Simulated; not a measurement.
### A hypothetical structure for BPW2

The structure is trigonal, space group R-3m (No. 166). Conventional cell: a = 3.210 Å, b = 3.210 Å, c = 17.898 Å, α = 90.00°, β = 90.00°, γ = 120.00°. W has 3 B at 2.17 Å and 3 P at 2.62 Å nearest. Nearest to P lie 6 W at 2.62 Å. Nearest to B lie 6 W at 2.17 Å. Farther neighbours are not listed.

```yaml
method: DFT, PBE, plane-wave PAW, files of the set soft_1, scalar-relativistic, no spin, cell and ions relaxed at zero pressure; PAW set soft_1 (and 1 further level or step)
program: unnamed code
settings_of_one_run: cutoff 420 eV, 9×9×9 k-mesh, Fermi-Dirac occupations, smearing width 0.05 eV, PAW set soft 1
cost: 2 runs, 15 s in all on 4 threads of Arm Neoverse V2, shared host (the runs of this entry)
notes: Bands cross the Fermi level, so it is a metal or semimetal at this level. Spin-orbit coupling is left out, which can matter for elements this heavy. The runs have no spin, and magnetism wasn’t tested.
space_group_relaxed: R-3m
conventional_cell: a = 3.210, b = 3.210, c = 17.898 Å; α = 90.0°, β = 90.0°, γ = 120.0°
volume_per_atom: 13.31 Å³ (guess 14.32)
```

BPW2 relaxes to R-3m with a = 3.210, b = 3.210 and c = 17.898 Å. The guessed volume was 8 % too large.

[Logs are printed without paths, hosts, clocks, repeated set-up lines and the standing remarks that a program may print on its own settings, such as how far it seeks lower states.]

[Hosts, paths, dates, database ids (printed as entryN), source tags and the programs' standing remarks are cut or masked in the printed files.]
